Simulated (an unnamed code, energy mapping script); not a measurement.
# MnBr2 monolayer: exchange couplings from total energies, part 2 of 3

How strongly do the moments of MnBr2 monolayer couple under LDA+U (2.4 eV)? The plan is to run several orders and fit a Heisenberg model.

LDA with U = 2.4 eV on Mn d, ortho-atomic projectors; plane waves, U on orthogonalised atomic orbitals unless named otherwise, collinear spin, no spin–orbit coupling.

So far. Step 4 (Order 1: parallel, cell A of 6 atoms): The run ends ferromagnetic.

**5. Run 2 (compensated +−; cell A, 6 atoms)**

This order reverses 4 of the 6 neighbours at 3.82 Å, 4 of the 6 neighbours at 6.62 Å and 0 of the 6 neighbours at 7.64 Å, counted for an average magnetic atom.

The input, input.yaml:

```yaml
crystal:
  lattice:
    - [3.819999975, 0.0, 0.0]
    - [-3.819999976, 6.616434042, 0.0]
    - [0.0, 0.0, 18.095]
  atoms:
    - { symbol: Mn, position: [0.0, 0.0, 0.5], spin: 4.5 }
    - { symbol: Mn, position: [0.0, 0.5, 0.5], spin: -4.5 }
    - { symbol: Br, position: [0.666666667, 0.166666666, 0.585521] }
    - { symbol: Br, position: [0.666666667, 0.666666667, 0.585521] }
    - { symbol: Br, position: [0.333333333, 0.333333334, 0.414479] }
    - { symbol: Br, position: [0.333333333, 0.833333333, 0.414479] }
magnetization:
  spin_polarized: true
kpoints:
  mp_grid: { grid: [10, 5, 1] }
hamiltonian:
  xc: lda
  hubbard:
    sites:
      - { species: Mn, l: d, u_eff: 2.4 }
      - { site: 0, l: d, u_eff: 2.4, starting_ns: [{ spin: up, occupation_matrix: mn1_major }, { spin: down, occupation_matrix: mn1_minor }] }
      - { site: 1, l: d, u_eff: 2.4, starting_ns: [{ spin: up, occupation_matrix: mn1_minor }, { spin: down, occupation_matrix: mn1_major }] }
    projectors: ortho-atomic
    occupation_matrices:
      mn1_major:
        matrix:
          - [0.998, 0.0, 0.0, 0.0, 0.0]
          - [0.0, 0.997, 0.0, 0.0, 0.001]
          - [0.0, 0.0, 0.997, 0.001, 0.0]
          - [0.0, 0.0, 0.001, 0.998, 0.0]
          - [0.0, 0.001, 0.0, 0.0, 0.998]
      mn1_minor:
        matrix:
          - [0.027, 0.0, 0.0, 0.0, 0.0]
          - [0.0, 0.096, 0.0, 0.0, -0.049]
          - [0.0, 0.0, 0.096, -0.049, 0.0]
          - [0.0, 0.0, -0.049, 0.063, 0.0]
          - [0.0, -0.049, 0.0, 0.0, 0.063]
scf:
  occupations: { method: fermi_dirac, width: 0.07 }
output:
  eigenvalues: true
  write_density: true
  write_potential: true
  elf: true
  volumetric_format: npy
```

Started as:

```bash
$ dft run input.yaml --threads 4 --pin off --max-ram 8192MiB --backend cpu --events-out ev --progress --plain --runs-dir out
```

Numbers of over 12 decimals in the logs are rounded to 6 here.

The log of the run:

```text
[...]
Crystal: 6 atoms, lattice volume = 457.347 Å³
Basis set: ecut = 420 eV, 8903 PW (Γ)
Bands: 41, of which v1, the nominal top of the filled ones, is band 29 counted from 1 (28 counted from 0)
Symmetry: 4 space group operations
[...]
k-points: 18 of 50
[...]
Starting moments: Σ|m| = 9 μB on 2 of 6 sites
Starting magnetic order: antiferromagnet; a translation exchanges its spin sublattices: spin-degenerate at every k-point
[...]
SCF iter  14: F=-18459.946511 eV  HF=-18459.946511 eV  |F-HF|=1.31e-9  |Δ(HF+E_count)|=  3.67e-10  Δρ=1.75e-7 (↑1.75e-7 ↓1.75e-7)  dr2=1.39e-9  dr2_m=4.31e-12  M=0.000 μB ∫|m|=9.646 μB  ethr=1.00e-12  ⟨swp⟩=1.0  Hψ=2226  notcnv=0
SCF 1 converged in 14 iterations: F = -18459.946511 eV  dr2 = 1.39e-9
[...]
SCF converged after 14 iterations
[...]
Magnetization: 0.0000 μB (29.0000 up, 29.0000 down)
Absolute magnetization: 9.6447 μB (∫|ρ↑−ρ↓|, with the PAW one-centre terms)
[...]
Per-site moments (μB) at R_I (Å): [(4.462552, 1.111372), (-4.462552, 1.111372), (0.026486, 1.111372), (-0.026486, 1.111372), (-0.026486, 1.111372), (0.026486, 1.111372)]
Free energy (F): -18459.946511 eV
[...]
Internal energy: -18459.946511 eV  (E = F + TS)
E sigma→0 (E₀):  -18459.946511 eV
Fermi energy:    -1.527466 eV
[...]
--- Specified on-site occupations, and those of the state reported ---
  electrons in the specified blocks: 10.6660 specified, 10.6714 found
[...]
--- Band table (eV; the first three rows and the last of 36) ---
  k-point 0 ↑: bands = [... 25 lower, -3.7204, -3.7202, -2.9688, -2.9353, -0.1757, 0.2104, 0.3477, 0.7720, ... 8 higher]
  k-point 1 ↑: bands = [... 25 lower, -4.0513, -3.8111, -3.1417, -2.9414, -0.1774, 0.3241, 0.3438, 0.7518, ... 8 higher]
  k-point 2 ↑: bands = [... 25 lower, -4.2270, -4.0030, -3.4731, -2.9040, -0.1802, 0.3357, 0.4080, 0.6061, ... 8 higher]
  k-point 17 ↓: bands = [... 25 lower, -4.5405, -4.5275, -3.4544, -3.1442, 0.1609, 0.2247, 0.4591, 0.7363, ... 8 higher]
Occupation matrices written to <dir>
```

Run time: 19 s. Hardware: 4 threads of Arm Neoverse V1, shared host; peak memory 1.3 GiB; 74 s of CPU time.

Spin moment in the sphere by atom:

| atom | spin moment in the sphere (μB) |
| --- | --- |
| Mn1 | 4.46 |
| Mn2 | -4.46 |
| Br3 | 0.03 |
| Br4 | -0.03 |
| Br5 | -0.03 |
| Br6 | 0.03 |

The run ends antiferromagnetic, 3.16 meV a magnetic atom below the parallel order of its cell.

Spin density in the cb plane at fractional x = 0.000, with atoms of Mn within 0.2 Å of it.

Ten even steps from '0' (-6.5 e/Å³) to '9' (6.7 e/Å³), each cell a mean:
```
44444444444444444444578654444444444444444444
44444444444444444444555544444444444444444444
44444444444444444444444444444444444444444444
44444444444444444444444444444444444444444444
44444444444444444444444444444444444444444444
44444444444444444444444444444444444444444444
44444444444444444444444444444444444444444444
44444444444444444444433444444444444444444444
44444444444444444444410344444444444444444444
44444444444444444444421344444444444444444444
44444444444444444444444444444444444444444444
44444444444444444444444444444444444444444444
44444444444444444444444444444444444444444444
44444444444444444444444444444444444444444444
44444444444444444444444444444444444444444444
44444444444444444444455544444444444444444444
44444444444444444444556554444444444444444444
44444444444444444445589654444444444444444444
```
Columns run along c (18.1 Å), rows up along b (7.6 Å). Atoms in or near the plane, at fractional coordinates: Mn at (0.50, 0.00), Mn at (0.50, 0.50).

ELF in the cb plane at fractional x = 0.000, with atoms of Mn within 0.2 Å of it. It is the smooth field of the valence electrons, not physical close to the nuclei.

Ten even steps from '0' (0.00) to '9' (0.85), each cell a mean:
```
00000000000000000011389621000000000000000000
00000000000000001232134212221000000000000000
00000000000000135675311246764200000000000000
00000000000000257898521378986310000000000000
00000000000001358998621479987410000000000000
00000000000000246887411268875310000000000000
00000000000000013453112124542100000000000000
00000000000000000111256411100000000000000000
00000000000000000001499721000000000000000000
00000000000000000011389621000000000000000000
00000000000000001222134212221000000000000000
00000000000000135675211146764100000000000000
00000000000000257898521378986310000000000000
00000000000001358998621479987410000000000000
00000000000000246887411268875310000000000000
00000000000000013453212124542100000000000000
00000000000000000111256411110000000000000000
00000000000000000001499721000000000000000000
```
Columns run along c (18.1 Å), rows up along b (7.6 Å). Atoms in or near the plane, at fractional coordinates: Mn at (0.50, 0.00), Mn at (0.50, 0.50).

**6. Order 3: parallel, cell B of 9 atoms**

The parallel order again, as the reference for this cell.

The input, input.yaml:

```yaml
crystal:
  lattice:
    - [-1.0e-09, 6.616434042, 0.0]
    - [-5.729999964, 9.924651063, 0.0]
    - [0.0, 0.0, 18.095]
  atoms:
    - { symbol: Mn, position: [0.0, 0.0, 0.5], spin: 4.5 }
    - { symbol: Mn, position: [0.0, 0.333333333, 0.5], spin: 4.5 }
    - { symbol: Mn, position: [0.0, 0.666666667, 0.5], spin: 4.5 }
    - { symbol: Br, position: [0.666666667, 0.666666666, 0.585521] }
    - { symbol: Br, position: [0.666666667, 0.0, 0.585521] }
    - { symbol: Br, position: [0.666666667, 0.333333333, 0.585521] }
    - { symbol: Br, position: [0.333333333, 0.0, 0.414479] }
    - { symbol: Br, position: [0.333333333, 0.333333334, 0.414479] }
    - { symbol: Br, position: [0.333333333, 0.666666667, 0.414479] }
magnetization:
  spin_polarized: true
kpoints:
  mp_grid: { grid: [10, 10, 1] }
hamiltonian:
  xc: lda
  hubbard:
    sites:
      - { species: Mn, l: d, u_eff: 2.4 }
      - { site: 0, l: d, u_eff: 2.4, starting_ns: [{ spin: up, occupation_matrix: mn1_major }, { spin: down, occupation_matrix: mn1_minor }] }
      - { site: 1, l: d, u_eff: 2.4, starting_ns: [{ spin: up, occupation_matrix: mn1_major }, { spin: down, occupation_matrix: mn1_minor }] }
      - { site: 2, l: d, u_eff: 2.4, starting_ns: [{ spin: up, occupation_matrix: mn1_major }, { spin: down, occupation_matrix: mn1_minor }] }
    projectors: ortho-atomic
    occupation_matrices:
      mn1_major:
        matrix:
          - [0.998, 0.0, 0.0, 0.0, 0.0]
          - [0.0, 0.997, 0.0, 0.0, 0.001]
          - [0.0, 0.0, 0.997, 0.001, 0.0]
          - [0.0, 0.0, 0.001, 0.998, 0.0]
          - [0.0, 0.001, 0.0, 0.0, 0.998]
      mn1_minor:
        matrix:
          - [0.027, 0.0, 0.0, 0.0, 0.0]
          - [0.0, 0.096, 0.0, 0.0, -0.049]
          - [0.0, 0.0, 0.096, -0.049, 0.0]
          - [0.0, 0.0, -0.049, 0.063, 0.0]
          - [0.0, -0.049, 0.0, 0.0, 0.063]
scf:
  occupations: { method: fermi_dirac, width: 0.07 }
output:
  eigenvalues: true
```

The log of the run:

```text
[...]
Crystal: 9 atoms, lattice volume = 686.021 Å³
Basis set: ecut = 420 eV, 13333 PW (Γ)
Bands: 61, of which v1, the nominal top of the filled ones, is band 44 counted from 1 (43 counted from 0)
Symmetry: 36 space group operations
[...]
k-points: 14 of 100
[...]
Starting moments: Σ|m| = 13.5 μB on 3 of 9 sites
[...]
k-point 1 ↑: bands = [... 40 lower, -5.0147, -4.9490, -4.3985, -3.8929, -3.8170, -3.4650, -3.4391, -3.2791, ... 13 higher]
  k-point 2 ↑: bands = [... 40 lower, -4.9600, -4.7554, -4.3236, -4.1123, -3.9017, -3.5261, -3.3960, -3.2037, ... 13 higher]
  k-point 13 ↓: bands = [... 40 lower, 0.4271, 0.4271, 0.4794, 0.5149, 0.5149, 0.6912, 0.7999, 0.7999, ... 13 higher]
Occupation matrices written to <dir>
[key lines of the parts left out:]
SCF converged after 13 iterations
Magnetization: 15.0000 μB (51.0000 up, 36.0000 down)
Free energy (F): -27689.910321 eV
Fermi energy:    -1.579552 eV
```

The job ended after 44 s (4 threads; peak memory 1.9 GiB).

The run ends ferromagnetic. For each magnetic atom its energy differs from the parallel run of the first cell by -0.01 meV, an error that one common reference would have brought in.

**7. Run 4 (uncompensated ++−; cell B, 9 atoms)**

This order reverses 4 of the 6 neighbours at 3.82 Å, 0 of the 6 neighbours at 6.62 Å and 4 of the 6 neighbours at 7.64 Å, counted for an average magnetic atom.

input.yaml, as its differences from that of step 6:

```diff
@@ -8,3 +8,3 @@
     - { symbol: Mn, position: [0.0, 0.333333333, 0.5], spin: 4.5 }
-    - { symbol: Mn, position: [0.0, 0.666666667, 0.5], spin: 4.5 }
+    - { symbol: Mn, position: [0.0, 0.666666667, 0.5], spin: -4.5 }
     - { symbol: Br, position: [0.666666667, 0.666666666, 0.585521] }
@@ -26,3 +26,3 @@
       - { site: 1, l: d, u_eff: 2.4, starting_ns: [{ spin: up, occupation_matrix: mn1_major }, { spin: down, occupation_matrix: mn1_minor }] }
-      - { site: 2, l: d, u_eff: 2.4, starting_ns: [{ spin: up, occupation_matrix: mn1_major }, { spin: down, occupation_matrix: mn1_minor }] }
+      - { site: 2, l: d, u_eff: 2.4, starting_ns: [{ spin: up, occupation_matrix: mn1_minor }, { spin: down, occupation_matrix: mn1_major }] }
     projectors: ortho-atomic
```

The log of the run:

```text
[...]
Crystal: 9 atoms, lattice volume = 686.021 Å³
Basis set: ecut = 420 eV, 13333 PW (Γ)
Bands: 61, of which v1, the nominal top of the filled ones, is band 44 counted from 1 (43 counted from 0)
Symmetry: 12 space group operations
[...]
k-points: 14 of 100
[...]
Starting moments: Σ|m| = 13.5 μB on 3 of 9 sites
[...]
k-point 1 ↑: bands = [... 40 lower, -3.8632, -3.7751, -3.3606, -3.3391, -3.0261, -2.9578, 0.1434, 0.2937, ... 13 higher]
  k-point 2 ↑: bands = [... 40 lower, -4.1308, -3.8803, -3.3809, -3.3119, -3.1516, -2.9839, 0.2017, 0.2615, ... 13 higher]
  k-point 13 ↓: bands = [... 40 lower, -3.1628, -0.1094, -0.0039, 0.0160, 0.4205, 0.4749, 0.4788, 0.7202, ... 13 higher]
Occupation matrices written to <dir>
[key lines of the parts left out:]
SCF converged after 14 iterations
Magnetization: 5.0000 μB (46.0000 up, 41.0000 down)
Free energy (F): -27689.922988 eV
Fermi energy:    -1.524736 eV
```

Run time: 49 s. Hardware: 4 threads; peak memory 2 GiB; 3.2 min of CPU time.

The run ends ferrimagnetic, 4.22 meV a magnetic atom below the parallel order of its cell.

**8. Order 5: parallel, cell C of 9 atoms**

A new cell needs its own zero of energy.

This run holds the same structure in another cell (a 6.616 → 3.820 Å, γ 30.0 → 120.0°).

The input, input.yaml:

```yaml
crystal:
  lattice:
    - [3.819999975, 0.0, 0.0]
    - [-5.729999964, 9.924651063, 0.0]
    - [0.0, 0.0, 18.095]
  atoms:
    - { symbol: Mn, position: [0.0, 0.0, 0.5], spin: 4.5 }
    - { symbol: Mn, position: [0.0, 0.333333333, 0.5], spin: 4.5 }
    - { symbol: Mn, position: [0.0, 0.666666667, 0.5], spin: 4.5 }
    - { symbol: Br, position: [0.666666667, 0.111111111, 0.585521] }
    - { symbol: Br, position: [0.666666667, 0.444444444, 0.585521] }
    - { symbol: Br, position: [0.666666667, 0.777777778, 0.585521] }
    - { symbol: Br, position: [0.333333333, 0.222222222, 0.414479] }
    - { symbol: Br, position: [0.333333333, 0.555555556, 0.414479] }
    - { symbol: Br, position: [0.333333333, 0.888888889, 0.414479] }
magnetization:
  spin_polarized: true
kpoints:
  mp_grid: { grid: [12, 4, 1] }
hamiltonian:
  xc: lda
  hubbard:
    sites:
      - { species: Mn, l: d, u_eff: 2.4 }
      - { site: 0, l: d, u_eff: 2.4, starting_ns: [{ spin: up, occupation_matrix: mn1_major }, { spin: down, occupation_matrix: mn1_minor }] }
      - { site: 1, l: d, u_eff: 2.4, starting_ns: [{ spin: up, occupation_matrix: mn1_major }, { spin: down, occupation_matrix: mn1_minor }] }
      - { site: 2, l: d, u_eff: 2.4, starting_ns: [{ spin: up, occupation_matrix: mn1_major }, { spin: down, occupation_matrix: mn1_minor }] }
    projectors: ortho-atomic
    occupation_matrices:
      mn1_major:
        matrix:
          - [0.998, 0.0, 0.0, 0.0, 0.0]
          - [0.0, 0.997, 0.0, 0.0, 0.001]
          - [0.0, 0.0, 0.997, 0.001, 0.0]
          - [0.0, 0.0, 0.001, 0.998, 0.0]
          - [0.0, 0.001, 0.0, 0.0, 0.998]
      mn1_minor:
        matrix:
          - [0.027, 0.0, 0.0, 0.0, 0.0]
          - [0.0, 0.096, 0.0, 0.0, -0.049]
          - [0.0, 0.0, 0.096, -0.049, 0.0]
          - [0.0, 0.0, -0.049, 0.063, 0.0]
          - [0.0, -0.049, 0.0, 0.0, 0.063]
scf:
  occupations: { method: fermi_dirac, width: 0.07 }
output:
  eigenvalues: true
```

The log of the run:

```text
[...]
Crystal: 9 atoms, lattice volume = 686.021 Å³
Basis set: ecut = 420 eV, 13367 PW (Γ)
Bands: 61, of which v1, the nominal top of the filled ones, is band 44 counted from 1 (43 counted from 0)
Symmetry: 12 space group operations
[...]
k-points: 17 of 48
[...]
Starting moments: Σ|m| = 13.5 μB on 3 of 9 sites
[...]
k-point 1 ↑: bands = [... 40 lower, -4.4694, -4.3687, -4.1977, -3.9859, -3.8366, -3.5575, -3.2008, -3.0063, ... 13 higher]
  k-point 2 ↑: bands = [... 40 lower, -4.3661, -4.2725, -4.2725, -3.9684, -3.9684, -3.4657, -3.4657, -3.1395, ... 13 higher]
  k-point 16 ↓: bands = [... 40 lower, 0.4533, 0.4533, 0.4588, 0.5216, 0.5216, 0.7312, 0.8689, 0.8689, ... 13 higher]
Occupation matrices written to <dir>
[key lines of the parts left out:]
SCF converged after 13 iterations
Magnetization: 15.0000 μB (51.0000 up, 36.0000 down)
Free energy (F): -27689.910314 eV
Fermi energy:    -1.578578 eV
```

Wall time 57 s (4 threads); peak memory 2 GiB.

The run ends ferromagnetic. For each magnetic atom its energy differs from the parallel run of the first cell by 0.00 meV, an error that one common reference would have brought in.

**9. Order 6: uncompensated ++−, cell C of 9 atoms**

This order reverses 2.67 of the 6 neighbours at 3.82 Å, 4 of the 6 neighbours at 6.62 Å and 2.67 of the 6 neighbours at 7.64 Å, counted for an average magnetic atom.

input.yaml, as its differences from that of step 8:

```diff
@@ -8,3 +8,3 @@
     - { symbol: Mn, position: [0.0, 0.333333333, 0.5], spin: 4.5 }
-    - { symbol: Mn, position: [0.0, 0.666666667, 0.5], spin: 4.5 }
+    - { symbol: Mn, position: [0.0, 0.666666667, 0.5], spin: -4.5 }
     - { symbol: Br, position: [0.666666667, 0.111111111, 0.585521] }
@@ -26,3 +26,3 @@
       - { site: 1, l: d, u_eff: 2.4, starting_ns: [{ spin: up, occupation_matrix: mn1_major }, { spin: down, occupation_matrix: mn1_minor }] }
-      - { site: 2, l: d, u_eff: 2.4, starting_ns: [{ spin: up, occupation_matrix: mn1_major }, { spin: down, occupation_matrix: mn1_minor }] }
+      - { site: 2, l: d, u_eff: 2.4, starting_ns: [{ spin: up, occupation_matrix: mn1_minor }, { spin: down, occupation_matrix: mn1_major }] }
     projectors: ortho-atomic
```

The log of the run:

```text
[...]
Crystal: 9 atoms, lattice volume = 686.021 Å³
Basis set: ecut = 420 eV, 13367 PW (Γ)
Bands: 61, of which v1, the nominal top of the filled ones, is band 44 counted from 1 (43 counted from 0)
Symmetry: 4 space group operations
[...]
k-points: 17 of 48
[...]
Starting moments: Σ|m| = 13.5 μB on 3 of 9 sites
[...]
k-point 1 ↑: bands = [... 40 lower, -3.9671, -3.7937, -3.3882, -3.0754, -2.9525, -2.8670, -0.1809, 0.3336, ... 13 higher]
  k-point 2 ↑: bands = [... 40 lower, -4.0387, -3.8789, -3.4362, -3.2380, -2.9650, -2.8546, -0.1806, 0.3381, ... 13 higher]
  k-point 16 ↓: bands = [... 40 lower, -3.1769, -0.1068, -0.0546, 0.3401, 0.3865, 0.4774, 0.4969, 0.7720, ... 13 higher]
Occupation matrices written to <dir>
[key lines of the parts left out:]
SCF converged after 14 iterations
Magnetization: 5.0000 μB (46.0000 up, 41.0000 down)
Free energy (F): -27689.920264 eV
Fermi energy:    -1.557934 eV
```

The job ended after 62 s (4 threads; peak memory 2 GiB; 4 min of CPU time).

The run ends ferrimagnetic, 3.32 meV a magnetic atom below the parallel order of its cell.

**10. Order 7: parallel, cell D of 12 atoms**

The parallel order again, as the reference for this cell.

The input, input.yaml:

```yaml
crystal:
  lattice:
    - [3.819999975, 0.0, 0.0]
    - [-7.639999952, 13.232868084, 0.0]
    - [0.0, 0.0, 18.095]
  atoms:
    - { symbol: Mn, position: [0.0, 0.0, 0.5], spin: 4.5 }
    - { symbol: Mn, position: [0.0, 0.25, 0.5], spin: 4.5 }
    - { symbol: Mn, position: [0.0, 0.5, 0.5], spin: 4.5 }
    - { symbol: Mn, position: [0.0, 0.75, 0.5], spin: 4.5 }
    - { symbol: Br, position: [0.666666667, 0.083333333, 0.585521] }
    - { symbol: Br, position: [0.666666667, 0.333333333, 0.585521] }
    - { symbol: Br, position: [0.666666667, 0.583333333, 0.585521] }
    - { symbol: Br, position: [0.666666667, 0.833333333, 0.585521] }
    - { symbol: Br, position: [0.333333333, 0.166666667, 0.414479] }
    - { symbol: Br, position: [0.333333333, 0.416666667, 0.414479] }
    - { symbol: Br, position: [0.333333333, 0.666666667, 0.414479] }
    - { symbol: Br, position: [0.333333333, 0.916666667, 0.414479] }
magnetization:
  spin_polarized: true
kpoints:
  mp_grid: { grid: [12, 3, 1] }
hamiltonian:
  xc: lda
  hubbard:
    sites:
      - { species: Mn, l: d, u_eff: 2.4 }
      - { site: 0, l: d, u_eff: 2.4, starting_ns: [{ spin: up, occupation_matrix: mn1_major }, { spin: down, occupation_matrix: mn1_minor }] }
      - { site: 1, l: d, u_eff: 2.4, starting_ns: [{ spin: up, occupation_matrix: mn1_major }, { spin: down, occupation_matrix: mn1_minor }] }
      - { site: 2, l: d, u_eff: 2.4, starting_ns: [{ spin: up, occupation_matrix: mn1_major }, { spin: down, occupation_matrix: mn1_minor }] }
      - { site: 3, l: d, u_eff: 2.4, starting_ns: [{ spin: up, occupation_matrix: mn1_major }, { spin: down, occupation_matrix: mn1_minor }] }
    projectors: ortho-atomic
    occupation_matrices:
      mn1_major:
        matrix:
          - [0.998, 0.0, 0.0, 0.0, 0.0]
          - [0.0, 0.997, 0.0, 0.0, 0.001]
          - [0.0, 0.0, 0.997, 0.001, 0.0]
          - [0.0, 0.0, 0.001, 0.998, 0.0]
          - [0.0, 0.001, 0.0, 0.0, 0.998]
      mn1_minor:
        matrix:
          - [0.027, 0.0, 0.0, 0.0, 0.0]
          - [0.0, 0.096, 0.0, 0.0, -0.049]
          - [0.0, 0.0, 0.096, -0.049, 0.0]
          - [0.0, 0.0, -0.049, 0.063, 0.0]
          - [0.0, -0.049, 0.0, 0.0, 0.063]
scf:
  occupations: { method: fermi_dirac, width: 0.07 }
output:
  eigenvalues: true
```

The log of the run:

```text
[...]
Crystal: 12 atoms, lattice volume = 914.694 Å³
Basis set: ecut = 420 eV, 17889 PW (Γ)
Bands: 81, of which v1, the nominal top of the filled ones, is band 58 counted from 1 (57 counted from 0)
Symmetry: 16 space group operations
[...]
k-points: 14 of 36
[...]
Starting moments: Σ|m| = 18 μB on 4 of 12 sites
[...]
k-point 1 ↑: bands = [... 54 lower, -4.3687, -4.3661, -4.2725, -3.9859, -3.9684, -3.8366, -3.4657, -3.3676, ... 19 higher]
  k-point 2 ↑: bands = [... 54 lower, -4.4114, -4.3687, -4.3400, -4.1718, -3.9859, -3.8366, -3.4415, -3.4206, ... 19 higher]
  k-point 13 ↓: bands = [... 54 lower, 0.4533, 0.4533, 0.4808, 0.4808, 0.5216, 0.5216, 0.7695, 0.7695, ... 19 higher]
Occupation matrices written to <dir>
[key lines of the parts left out:]
SCF converged after 13 iterations
Magnetization: 20.0000 μB (68.0000 up, 48.0000 down)
Free energy (F): -36919.880414 eV
Fermi energy:    -1.578576 eV
```

Wall time 66 s (4 threads); peak memory 2.8 GiB; 4.3 min of CPU time.

The run ends ferromagnetic. For each magnetic atom its energy differs from the parallel run of the first cell by 0.00 meV, an error that one common reference would have brought in.

(Part 2 of 3 ends here.)

[Logs and program files are shortened in this print: banners, set-up blocks, solver, clock and traceback lines can be left out without a mark of their own.]

[Logs are printed without paths, hosts, clocks, repeated set-up lines and the standing remarks that a program may print on its own settings, such as how far it seeks lower states.]

[Hosts, paths, dates, database ids (printed as entryN), source tags and the programs' standing remarks are cut or masked in the printed files.]

[Where a cell is said to come from a database of computed structures, the database is the Materials Project.]
